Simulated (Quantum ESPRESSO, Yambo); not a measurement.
Planning a run of Yambo 5.3.0 on ZrSeS (2H monolayer (Janus)). The input:

```
HF_and_locXC
gw0
dyson
ppa
em1d
rim_cut
rim_w
RandQpts= 3000000
RandGvec= 100 RL
CUTGeo= "slab z"
RandGvecW= 9 RL
EXXRLvcs= 104 Ry
VXCRLvcs= 416 Ry
Chimod= "HARTREE"
% BndsRnXp
 1 | 134 |
%
NGsBlkXp= 8 Ry
% LongDrXp
 1 | 1 | 0 |
%
% GbndRnge
 1 | 134 |
%
DysSolver= "n"
ExtendOut
PPAPntXp= 27.21138 eV
% QPkrange
 5 | 5 | 20 | 23 |
 3 | 3 | 20 | 23 |
 1 | 1 | 20 | 23 |
%
```

```sh
OMP_NUM_THREADS=1 mpirun -n 4 yambo -F gw2.in -J gw2 -C gw2 > gw2.log
```

The stored states that it reads are on a 6×6×1 mesh. The cell holds 3 atoms: 1 Zr, 1 S and 1 Se. Cell: a = 3.640 Å, b = 3.640 Å, c = 16.000 Å, α = 90.0°, β = 90.0°, γ = 120.0°. Vacuum lies along c.

**Question.** Estimate wall time and host memory on 4 MPI ranks of Arm Neoverse V2, shared host.

It took 6.6 min; on shared hardware allow 3.3 min to 13 min. Peak host memory was 3.7 GiB.

The screening grows as filled bands × empty bands × pairs of k points, times the square of the screening basis for the matrix.

[Paths, hosts, dates, memory and timing lines, banners, echoed tables and standing remarks are left out of the program output.]

[Logs are printed without paths, hosts, clocks, repeated set-up lines and the standing remarks that a program may print on its own settings, such as how far it seeks lower states.]

[Runs of the session that timed out or met a known fault of the program may be left out.]

[Hosts, paths, dates, database ids (printed as entryN), source tags and the programs' standing remarks are cut or masked in the printed files.]

[This study's Quantum ESPRESSO runs used version 7.5.]
